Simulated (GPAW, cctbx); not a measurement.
# KBr: what bonding does to one electron reflection, worked out

KBr, Fm-3m (no. 225), a = 6.6941 Å, b = 6.6941 Å, c = 6.6941 Å, α = 90.00°, β = 90.00°, γ = 90.00°.

| atom | mult. | x | y | z |
| --- | --- | --- | --- | --- |
| Br1 | 4 | 1/2 | 0 | 0 |
| K1 | 4 | 0 | 0 | 0 |

The structure was built from the rock-salt structure type, with a starting volume within about 10 % of a database entry's, and then relaxed; it need not be the stable form.

A DFT run (GPAW, PBE, 450 eV, 5×5×5 k-points, Fermi–Dirac width 0.05 eV) gives the static X-ray structure factor of 020 as 182.397 e for the conventional cell; superposed free atoms give 181.600 e. **Problem.** Find the Fourier component V of the crystal potential and the two-beam extinction distance at 300 kV in both cases, then the holographic phase shift per nanometre.

## Step 1: Geometry

The cell volume is Ω = 299.97 Å³ and d(020) = 3.3470 Å, so g = 1/d = 0.2988 Å⁻¹.

## Step 2: The nuclei

Electrons feel nuclei as well as electrons, so the nuclear charges are summed with the same phases.

Phase sums Σ exp(2πi h·x), turned so that the total is real and positive: Br +4.000, K +4.000. Then F_Z = 35 × (+4.000) + 19 × (+4.000) = 216.00 e. The electron term has the same sign for this reflection.

## Step 3: Mott–Bethe

Poisson's equation, term by term, gives V = (e/4πε₀)(F_Z − F)/(πΩg²), with e/4πε₀ = 14.3996 V Å.

The prefactor is 14.3996 × 3.3470²/(π × 299.97) = 0.17117 V per electron. Free atoms: (216.00 − 181.600) × 0.17117 = 5.888 V. Crystal: (216.00 − 182.397) × 0.17117 = 5.752 V. F changes by +0.44 % and V by -2.3 %: the same 0.80 e is measured against F_Z − F = 34.4 e in place of F = 181.6 e.

## Step 4: Extinction distance

In the two-beam case ξ = 1/(λU) with U = 2γm₀eV/h², that is ξ = 150.41 V Å²/(γλV).

At 300 kV, λ = 0.01969 Å and γ = 1.5871. Free atoms: ξ = 818 Å. Crystal: ξ = 837 Å. The thickness fringes go as sin²(πt/ξ), so the two patterns slip by a quarter of a period when t|1/ξ₁ − 1/ξ₀| = 1/4, at t ≈ 882 nm, thicker than usual samples. Thermal motion, absorption and many-beam coupling, left out here, change a real pattern.

## Step 5: Phase shift

A slab run (normal [001], unrelaxed) gives a mean inner potential of 7.65 V; free atoms give 10.01 V. The phase shift is φ = C_E V₀ t, with C_E = (2π/λE)(E + m₀c²)/(E + 2m₀c²).

C_E = 6.526 × 10⁻³ rad/(V nm). The shift is 0.0499 rad/nm in the crystal and 0.0653 rad/nm for free atoms. A sample 50 nm thick gives φ = 2.50 rad; read with the free-atom value it would seem 38.2 nm thick.

## Step 6: Answer

V(020) is 5.75 V against 5.89 V, and ξ is 837 against 818 Å. The phase shift is 0.050 rad/nm, and free atoms would misjudge a thickness by -24 %. Limits: static atoms, two beams.

Wall times in the study that this comes from, which may hold more runs than are used here (KBr), on shared hosts:

| program | run | level | atoms | k-mesh | cutoff | hardware | wall time |
| --- | --- | --- | --- | --- | --- | --- | --- |
| GPAW | relaxation | PBE | 2 | 4×4×4 | 570 eV | 4 MPI ranks of Arm Neoverse N1 | 14 s |
| GPAW | SCF and density | PBE | 2 | 5×5×5 | 450 eV | 4 MPI ranks of Arm Neoverse N1 | 7.7 s |
| cctbx | structure factors | – | – | – | – | 1 thread of Arm Neoverse N1 | 0.47 s |
| GPAW | slab of the crystal | PBE | – | 3×3×1 | 450 eV | 4 MPI ranks of Arm Neoverse N1 | 73 s |

Each time is that of one step. Some steps read the files of earlier runs, which need not all be listed here.
